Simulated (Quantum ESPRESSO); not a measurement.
# Carriers in GaAs (6H polytype, cell built by hand)

Wanted: the gap, valleys, effective masses and constant-relaxation-time transport of GaAs (6H polytype, cell built by hand).

Program: Quantum ESPRESSO 7.5. Level of theory: DFT PBEsol, scalar-relativistic, plane waves, GBRV ultrasoft pseudopotentials. Results are calculated unless marked as measured.

This is a report of a sequence of runs, with most program output left out.

## 1. The starting structure

It takes space group P6_3mc (No. 186, hexagonal). The conventional cell has a = 3.998 Å, b = 3.998 Å, c = 19.586 Å, α = 90.00°, β = 90.00°, γ = 120.00°. Nearest to Ga lie 4 As at 2.45 Å. Nearest to As lie 4 Ga at 2.45 Å. As has 4 Ga at 2.45 Å nearest. Farther neighbours are not listed.

## 2. A first look on a coarse mesh

A coarse mesh with broad smearing shows cheaply whether there is a gap and how far the cell is from rest. The later settings follow from it.

File probe.in:

```
&CONTROL
  calculation = 'scf'
  prefix      = 'x'
  outdir      = './tmp'
  pseudo_dir  = './pseudo'
  tprnfor     = .true.
  tstress     = .true.
  verbosity   = 'high'
/
&SYSTEM
  ibrav       = 0
  nat         = 12
  ntyp        = 2
  ecutwfc     = 45.0
  ecutrho     = 270.0
  occupations = 'smearing'
  smearing    = 'gaussian'
  degauss     = 0.01
/
&ELECTRONS
  conv_thr         = 1.0d-07
  mixing_beta      = 0.7
  electron_maxstep = 100
/
ATOMIC_SPECIES
 Ga     69.7230  Ga.upf
 As     74.9216  As.upf
CELL_PARAMETERS angstrom
     3.998000000    0.000000000    0.000000000
    -1.999000000    3.462370000    0.000000000
     0.000000000    0.000000000   19.586120000
ATOMIC_POSITIONS crystal
 Ga     0.000000000   0.000000000   0.000000000
 Ga     0.333333000   0.666667000   0.166667000
 Ga     0.666667000   0.333333000   0.333333000
 Ga     0.000000000   0.000000000   0.500000000
 Ga     0.666667000   0.333333000   0.666667000
 Ga     0.333333000   0.666667000   0.833333000
 As     0.000000000   0.000000000   0.125000000
 As     0.333333000   0.666667000   0.291667000
 As     0.666667000   0.333333000   0.458333000
 As     0.000000000   0.000000000   0.625000000
 As     0.666667000   0.333333000   0.791667000
 As     0.333333000   0.666667000   0.958333000
K_POINTS automatic
 6 6 1 0 0 0
```

Run with:

```bash
$ OMP_NUM_THREADS=1 mpirun -n 4 pw.x -nk 4 -in probe.in > probe.out
```

It took 73 s on 4 MPI ranks of Arm Neoverse V1, shared host; peak memory 0.3 GiB.

A gap read on the k-mesh alone can miss the band edges.

Numbers from this step:

| Item | Value |
| --- | --- |
| free energy | -37145.1469 eV |
| energy per atom | -3095.4289 eV |
| volume per atom | 22.59 Å³ |
| pressure | -0.1373 GPa |
| gap on the ground-state mesh | 0.4558 eV |

Force by atom:

```
atom  x (eV/Å)  y (eV/Å)  z (eV/Å)    size
 Ga1    0.0000    0.0000   -0.0539  0.0539
 Ga2    0.0000    0.0000    0.0456  0.0456
 Ga3    0.0000    0.0000    0.0092  0.0092
 Ga4    0.0000    0.0000   -0.0539  0.0539
 Ga5    0.0000    0.0000    0.0456  0.0456
 Ga6    0.0000    0.0000    0.0092  0.0092
 As7    0.0000    0.0000    0.0744  0.0744
 As8    0.0000    0.0000   -0.0164  0.0164
 As9    0.0000    0.0000   -0.0589  0.0589
As10    0.0000    0.0000    0.0744  0.0744
As11    0.0000    0.0000   -0.0164  0.0164
As12    0.0000    0.0000   -0.0589  0.0589
```

The cell starts near rest (-0.1 GPa), and the mesh shows a gap of 0.46 eV.

## 3. Relaxing the structure

Band edges move by tens of meV for each per cent of volume, so cell and ions are relaxed before anything is read from the bands.

File relax.in:

```
&CONTROL
  calculation   = 'vc-relax'
  prefix        = 'x'
  outdir        = './tmp'
  pseudo_dir    = './pseudo'
  tprnfor       = .true.
  tstress       = .true.
  forc_conv_thr = 2.0d-05
  etot_conv_thr = 1.0d-07
  nstep         = 40
/
&SYSTEM
  ibrav       = 0
  nat         = 12
  ntyp        = 2
  ecutwfc     = 45.0
  ecutrho     = 270.0
  occupations = 'fixed'
  nbnd        = 74
/
&ELECTRONS
  conv_thr         = 1.0d-11
  mixing_beta      = 0.7
  electron_maxstep = 100
/
&IONS
/
&CELL
  press_conv_thr = 0.1
/
ATOMIC_SPECIES
 Ga     69.7230  Ga.upf
 As     74.9216  As.upf
CELL_PARAMETERS angstrom
     3.998000000    0.000000000    0.000000000
    -1.999000000    3.462370000    0.000000000
     0.000000000    0.000000000   19.586120000
ATOMIC_POSITIONS crystal
 Ga     0.000000000   0.000000000   0.000000000
 Ga     0.333333000   0.666667000   0.166667000
 Ga     0.666667000   0.333333000   0.333333000
 Ga     0.000000000   0.000000000   0.500000000
 Ga     0.666667000   0.333333000   0.666667000
 Ga     0.333333000   0.666667000   0.833333000
 As     0.000000000   0.000000000   0.125000000
 As     0.333333000   0.666667000   0.291667000
 As     0.666667000   0.333333000   0.458333000
 As     0.000000000   0.000000000   0.625000000
 As     0.666667000   0.333333000   0.791667000
 As     0.333333000   0.666667000   0.958333000
K_POINTS automatic
 9 9 2 0 0 0
```

Run with:

```bash
$ OMP_NUM_THREADS=1 mpirun -n 4 pw.x -nk 4 -in relax.in > relax.out
```

It took 29 min on 4 MPI ranks; peak memory 0.35 GiB.

The steps of the relaxation:

```
step  energy less that of the first step (eV)  largest force (eV/Å)  volume (Å³)
   1                                   0.0000                0.0841       271.12
   2                                  -0.0008                0.0524       271.17
   3                                  -0.0015                0.0360       271.24
   4                                  -0.0018                0.0231       271.29
   5                                  -0.0019                0.0165       271.29
   6                                  -0.0019                0.0079       271.27
   7                                  -0.0019                0.0028       271.26
   8                                  -0.0019                0.0013       271.25
   9                                  -0.0019                0.0008       271.25
  10                                  -0.0019                0.0005       271.25
  11                                  -0.0026                0.0005       271.25
```

```
conventional cell, symmetrised  before   after  change
                         a (Å)   3.998   3.995  -0.1 %
                         b (Å)   3.998   3.995  -0.1 %
                         c (Å)  19.586  19.629  +0.2 %
              volume (Å³/atom)   22.59   22.60  +0.0 %
```

The relaxed structure:

```cif
data_structure
_symmetry_space_group_name_H-M 'P 1'
_symmetry_Int_Tables_number 1
_cell_length_a 3.9946
_cell_length_b 3.9946
_cell_length_c 19.6290
_cell_angle_alpha 90.000
_cell_angle_beta 90.000
_cell_angle_gamma 120.000
_cell_volume 271.25
loop_
_atom_site_label
_atom_site_type_symbol
_atom_site_fract_x
_atom_site_fract_y
_atom_site_fract_z
_atom_site_occupancy
Ga1 Ga 0.00000 0.00000 0.99987 1
Ga2 Ga 0.33333 0.66667 0.16702 1
Ga3 Ga 0.66667 0.33333 0.33328 1
Ga4 Ga 0.00000 0.00000 0.49987 1
Ga5 Ga 0.66667 0.33333 0.66702 1
Ga6 Ga 0.33333 0.66667 0.83328 1
As7 As 0.00000 0.00000 0.12527 1
As8 As 0.33333 0.66667 0.29164 1
As9 As 0.66667 0.33333 0.45793 1
As10 As 0.00000 0.00000 0.62527 1
As11 As 0.66667 0.33333 0.79164 1
As12 As 0.33333 0.66667 0.95793 1
```

This step gave:

* free energy: -37145.2458 eV
* energy per atom: -3095.4371 eV
* volume per atom: 22.60 Å³
* pressure: 0.001 GPa
* gap on the ground-state mesh: 0.4459 eV

The relaxation ends with a largest force of 5.3e-4 eV/Å.

## 4. Ground state

The self-consistent density of the unstrained cell, on which its band runs build.

File scf.in:

```
&CONTROL
  calculation = 'scf'
  prefix      = 'x'
  outdir      = './tmp'
  pseudo_dir  = './pseudo'
  tprnfor     = .true.
  tstress     = .true.
/
&SYSTEM
  ibrav       = 0
  nat         = 12
  ntyp        = 2
  ecutwfc     = 45.0
  ecutrho     = 270.0
  occupations = 'fixed'
  nbnd        = 74
/
&ELECTRONS
  conv_thr         = 1.0d-12
  mixing_beta      = 0.7
  electron_maxstep = 100
/
ATOMIC_SPECIES
 Ga     69.7230  Ga.upf
 As     74.9216  As.upf
CELL_PARAMETERS angstrom
     3.994593580    0.000000000    0.000000000
    -1.997296790    3.459419518    0.000000000
     0.000000000    0.000000000   19.629020563
ATOMIC_POSITIONS crystal
 Ga     0.000000000   0.000000000  -0.000131942
 Ga     0.333333333   0.666666667   0.167017464
 Ga     0.666666667   0.333333333   0.333277305
 Ga     0.000000000   0.000000000   0.499868058
 Ga     0.666666667   0.333333333   0.667017464
 Ga     0.333333333   0.666666667   0.833277305
 As     0.000000000   0.000000000   0.125270708
 As     0.333333333   0.666666667   0.291640987
 As     0.666666667   0.333333333   0.457925479
 As     0.000000000   0.000000000   0.625270708
 As     0.666666667   0.333333333   0.791640987
 As     0.333333333   0.666666667   0.957925479
K_POINTS automatic
 9 9 2 0 0 0
```

Run with:

```bash
$ OMP_NUM_THREADS=1 mpirun -n 4 pw.x -nk 4 -in scf.in > scf.out
```

It took 4.1 min on 4 MPI ranks; peak memory 0.34 GiB; 16 min of CPU time.

Numbers from this step:

```
energy per atom : -3095.4372 eV
```

At this level the gap is 0.45 eV on the k-mesh of the self-consistent run, which can miss the band edges.

## 5. Band mesh and path

Transport needs the bands over the whole zone. They are solved at fixed density on 12×12×4 points, with empty bands.

nscf.in, as its differences from scf.in of step 4:

```diff
@@ -1,3 +1,4 @@
 &CONTROL
-  calculation = 'scf'
+  verbosity = 'high'
+  calculation = 'nscf'
   prefix      = 'x'
@@ -5,6 +6,5 @@
   pseudo_dir  = './pseudo'
-  tprnfor     = .true.
-  tstress     = .true.
 /
 &SYSTEM
+  nbnd = 90
   ibrav       = 0
@@ -15,5 +15,6 @@
   occupations = 'fixed'
-  nbnd        = 74
 /
 &ELECTRONS
+  diago_full_acc = .true.
+  diago_thr_init = 1.0d-9
   conv_thr         = 1.0d-12
@@ -43,2 +44,2 @@
 K_POINTS automatic
- 9 9 2 0 0 0
+ 12 12 4 0 0 0
```

Run with:

```bash
$ OMP_NUM_THREADS=1 mpirun -n 4 pw.x -nk 4 -in nscf.in > nscf.out
```

Wall time 5.7 min (4 MPI ranks); peak memory 0.21 GiB.

Numbers from this step:

```yaml
gap_on_the_band_mesh: 0.4459 eV
```

## 6. Bands along a path

Eigenvalues along a path through the zone show the dispersion between the points of the mesh.

A path through the symmetry points, for the eye.

bands.in, as its differences from nscf.in of step 5:

```diff
@@ -2,3 +2,3 @@
   verbosity = 'high'
-  calculation = 'nscf'
+  calculation = 'bands'
   prefix      = 'x'
@@ -43,3 +43,12 @@
  As     0.333333333   0.666666667   0.957925479
-K_POINTS automatic
- 12 12 4 0 0 0
+K_POINTS crystal
+ 75
+   0.000000000  0.000000000  0.000000000 1
+   0.062500000  0.000000000  0.000000000 1
+   0.125000000  0.000000000  0.000000000 1
+   0.187500000  0.000000000  0.000000000 1
+   0.250000000  0.000000000  0.000000000 1
+   0.312500000  0.000000000  0.000000000 1
+   0.375000000  0.000000000  0.000000000 1
+   0.437500000  0.000000000  0.000000000 1
+      [... 67 more points cut here ...]
```

Run with:

```bash
$ OMP_NUM_THREADS=1 mpirun -n 4 pw.x -nk 4 -in bands.in > bands.out
```

Elapsed: 7.3 min, on 4 MPI ranks; peak memory 0.21 GiB.

The electronic bands at the labelled points (eV, zero at the Fermi or highest occupied level of the dense run; v1 is the highest filled band, c1 the lowest empty one):

```
    point     v4     v3     v2     v1    c1    c2    c3    c4
        Γ  -0.36  -0.06   0.00   0.00  0.45  0.82  1.01  1.19
  halfway  -1.12  -1.11  -0.82  -0.64  1.50  1.59  2.01  2.35
        M  -1.68  -1.67  -1.56  -1.18  1.18  1.24  1.49  1.74
  halfway  -2.18  -1.94  -1.81  -1.70  1.89  2.27  2.37  2.39
        K  -2.50  -2.00  -1.94  -1.94  2.09  2.12  2.12  3.47
  halfway  -1.65  -1.64  -1.36  -0.81  2.24  2.50  2.66  3.14
        Γ  -0.36  -0.06   0.00   0.00  0.45  0.82  1.01  1.19
  halfway  -0.24  -0.24  -0.03  -0.03  0.84  0.86  0.96  1.27
        A  -0.11  -0.11  -0.11  -0.11  0.88  0.88  1.30  1.30
  halfway  -1.07  -1.07  -0.78  -0.78  1.70  1.70  2.00  2.00
        L  -1.70  -1.70  -1.32  -1.32  1.08  1.08  1.50  1.50
  halfway  -2.25  -2.25  -1.63  -1.63  1.86  1.86  2.70  2.70
        H  -2.24  -2.24  -2.04  -2.04  2.53  2.53  2.58  2.58
  halfway  -1.73  -1.73  -0.94  -0.94  2.41  2.41  2.74  2.74
        A  -0.11  -0.11  -0.11  -0.11  0.88  0.88  1.30  1.30
jump to L  -1.70  -1.70  -1.32  -1.32  1.08  1.08  1.50  1.50
  halfway  -1.88  -1.58  -1.48  -1.21  1.07  1.20  1.53  1.58
        M  -1.68  -1.67  -1.56  -1.18  1.18  1.24  1.49  1.74
jump to H  -2.24  -2.24  -2.04  -2.04  2.53  2.53  2.58  2.58
  halfway  -2.42  -2.07  -1.99  -1.99  2.22  2.25  2.25  3.09
        K  -2.50  -2.00  -1.94  -1.94  2.09  2.12  2.12  3.47
```

On this path the gap is direct, 0.45 eV, with the valence top at Γ and the conduction bottom at Γ.

## 7. Search between mesh points

An extremum need not lie on a mesh point. Small steps around each candidate give slope and curvature, and a Newton step moves towards the true extremum.

Changes to bands.in since step 6:

```diff
@@ -44,11 +44,21 @@
 K_POINTS crystal
- 75
-   0.000000000  0.000000000  0.000000000 1
-   0.062500000  0.000000000  0.000000000 1
-   0.125000000  0.000000000  0.000000000 1
-   0.187500000  0.000000000  0.000000000 1
-   0.250000000  0.000000000  0.000000000 1
-   0.312500000  0.000000000  0.000000000 1
-   0.375000000  0.000000000  0.000000000 1
-   0.437500000  0.000000000  0.000000000 1
-      [... 67 more points cut here ...]
+ 19
+   0.000000000 -0.500000000  0.250000000 1
+   0.025438060 -0.512719030  0.250000000 1
+   0.000000000 -0.477969994  0.250000000 1
+   0.000000000 -0.500000000  0.375000000 1
+   0.017987425 -0.493416146  0.250000000 1
+   0.017987425 -0.524571279  0.250000000 1
+   0.017987425 -0.508993712  0.338388348 1
+   0.017987425 -0.508993712  0.161611652 1
+   0.000000000 -0.484422433  0.338388348 1
+   0.000000000 -0.484422433  0.161611652 1
+  -0.025438060 -0.487280970  0.250000000 1
+   0.000000000 -0.522030006  0.250000000 1
+   0.000000000 -0.500000000  0.125000000 1
+  -0.017987425 -0.506583854  0.250000000 1
+  -0.017987425 -0.475428721  0.250000000 1
+  -0.017987425 -0.491006288  0.161611652 1
+  -0.017987425 -0.491006288  0.338388348 1
+   0.000000000 -0.515577567  0.161611652 1
+   0.000000000 -0.515577567  0.338388348 1
```

The job ended after 1.8 min (4 MPI ranks; peak memory 0.21 GiB).

## 8. Search between mesh points

File bands.in:

```
&CONTROL
  verbosity = 'high'
  calculation = 'bands'
  prefix      = 'x'
  outdir      = './tmp'
  pseudo_dir  = './pseudo'
/
&SYSTEM
  nbnd = 90
  ibrav       = 0
  nat         = 12
  ntyp        = 2
  ecutwfc     = 45.0
  ecutrho     = 270.0
  occupations = 'fixed'
/
&ELECTRONS
  diago_full_acc = .true.
  diago_thr_init = 1.0d-9
  conv_thr         = 1.0d-12
  mixing_beta      = 0.7
  electron_maxstep = 100
/
ATOMIC_SPECIES
 Ga     69.7230  Ga.upf
 As     74.9216  As.upf
CELL_PARAMETERS angstrom
     3.994593580    0.000000000    0.000000000
    -1.997296790    3.459419518    0.000000000
     0.000000000    0.000000000   19.629020563
ATOMIC_POSITIONS crystal
 Ga     0.000000000   0.000000000  -0.000131942
 Ga     0.333333333   0.666666667   0.167017464
 Ga     0.666666667   0.333333333   0.333277305
 Ga     0.000000000   0.000000000   0.499868058
 Ga     0.666666667   0.333333333   0.667017464
 Ga     0.333333333   0.666666667   0.833277305
 As     0.000000000   0.000000000   0.125270708
 As     0.333333333   0.666666667   0.291640987
 As     0.666666667   0.333333333   0.457925479
 As     0.000000000   0.000000000   0.625270708
 As     0.666666667   0.333333333   0.791640987
 As     0.333333333   0.666666667   0.957925479
K_POINTS crystal
 19
   0.000000000 -0.500000000  0.381961292 1
   0.008479353 -0.504239677  0.381961292 1
   0.000000000 -0.492656665  0.381961292 1
   0.000000000 -0.500000000  0.423627959 1
   0.005995808 -0.497805382  0.381961292 1
   0.005995808 -0.508190426  0.381961292 1
   0.005995808 -0.502997904  0.411424074 1
   0.005995808 -0.502997904  0.352498509 1
   0.000000000 -0.494807478  0.411424074 1
   0.000000000 -0.494807478  0.352498509 1
  -0.008479353 -0.495760323  0.381961292 1
   0.000000000 -0.507343335  0.381961292 1
   0.000000000 -0.500000000  0.340294625 1
  -0.005995808 -0.502194618  0.381961292 1
  -0.005995808 -0.491809574  0.381961292 1
  -0.005995808 -0.497002096  0.352498509 1
  -0.005995808 -0.497002096  0.411424074 1
   0.000000000 -0.505192522  0.352498509 1
   0.000000000 -0.505192522  0.411424074 1
```

Wall time 1.8 min (4 MPI ranks); peak memory 0.21 GiB; 7.1 min of CPU time.

## 9. Curvature at the band edges

The curvature is taken from levels at small steps around each extremum, in 13 directions and at two step lengths.

Changes to bands.in since step 8:

```diff
@@ -44,21 +44,11 @@
 K_POINTS crystal
- 19
-   0.000000000 -0.500000000  0.381961292 1
-   0.008479353 -0.504239677  0.381961292 1
-   0.000000000 -0.492656665  0.381961292 1
-   0.000000000 -0.500000000  0.423627959 1
-   0.005995808 -0.497805382  0.381961292 1
-   0.005995808 -0.508190426  0.381961292 1
-   0.005995808 -0.502997904  0.411424074 1
-   0.005995808 -0.502997904  0.352498509 1
-   0.000000000 -0.494807478  0.411424074 1
-   0.000000000 -0.494807478  0.352498509 1
-  -0.008479353 -0.495760323  0.381961292 1
-   0.000000000 -0.507343335  0.381961292 1
-   0.000000000 -0.500000000  0.340294625 1
-  -0.005995808 -0.502194618  0.381961292 1
-  -0.005995808 -0.491809574  0.381961292 1
-  -0.005995808 -0.497002096  0.352498509 1
-  -0.005995808 -0.497002096  0.411424074 1
-   0.000000000 -0.505192522  0.352498509 1
-   0.000000000 -0.505192522  0.411424074 1
+ 159
+   0.000000000  0.000000000  0.000000000 1
+   0.005086075 -0.002543037  0.000000000 1
+   0.000000000  0.004404670  0.000000000 1
+   0.000000000  0.000000000  0.024992445 1
+   0.003596398  0.001316373  0.000000000 1
+   0.003596398 -0.004912771  0.000000000 1
+   0.003596398 -0.001798199  0.017672327 1
+   0.003596398 -0.001798199 -0.017672327 1
+      [... 151 more points cut here ...]
```

Elapsed: 17 min, on 4 MPI ranks; peak memory 0.22 GiB; 69 min of CPU time.

Numbers from this step:

```
gap                             : 0.4459 eV
least direct gap at the extrema : 0.4459 eV
```

Principal masses from central differences at 0.008 and 0.03 1/Å; none where several bands meet, where no mass tensor could be fitted or where the gap at the point is too small for a parabola; 0.04 and 0.08 1/Å away from Γ, extrapolated to zero step, since the plane-wave count jumps with k. Band extrema:

```
      band          point  k1    k2      k3  valleys in the zone  degeneracy  E - E_VBM (eV)  direct gap there (eV)  m1 (m_e)  m2 (m_e)  m3 (m_e)  DOS mass of one valley (m_e)  conductivity mass (m_e)  non-parabolicity (1/eV)
conduction              Γ   0     0       0                    1           1          0.4459                 0.4459    0.0274    0.0274    0.0282                        0.0276                   0.0276                      2.1
conduction  (0,-0.5,0.36)   0  -0.5  0.3638                    6           1           1.045                  2.301     0.154     0.191      10.6                         0.679                    0.254                        -
   valence              Γ   0     0       0                    1           2               0                 0.4459         -         -         -                             -                        -                        -
```

Cartesian directions of the cell; blank where a level close by bends the branch within the step. Directional masses, by row:

```
      band          point  branch from the edge  offset from the edge (eV)  m along 100 (m_e)  m along 010 (m_e)  m along 001 (m_e)  m along 110 (m_e)  m along 101 (m_e)  m along 011 (m_e)  m along 111 (m_e)
conduction              Γ                     1                          0             0.0274             0.0274             0.0282             0.0274             0.0278             0.0278             0.0276
conduction  (0,-0.5,0.36)                     1                          0              0.152               7.15              0.188              0.299              0.171              0.372               0.26
conduction  (0,-0.5,0.36)                     2                     0.1047              0.157              0.418                  -              0.227              0.408               2.51              0.394
   valence              Γ                     1                          0                  -                  -              0.805                  -                  -                  -                  -
   valence              Γ                     2                          0             0.0267             0.0267              0.805             0.0267             0.0548             0.0548              0.041
   valence              Γ                     3                     0.0629              0.521              0.521             0.0259              0.521             0.0468             0.0468             0.0658
```

The refined gap is 0.446 eV, within a few meV of the value on the ground-state mesh.

[end of part 1 of 2]

[Launcher and loader lines and one remark on files are left out of these logs.]

[Logs are printed without paths, hosts, clocks, repeated set-up lines and the standing remarks that a program may print on its own settings, such as how far it seeks lower states.]

[Hosts, paths, dates, database ids (printed as entryN), source tags and the programs' standing remarks are cut or masked in the printed files.]
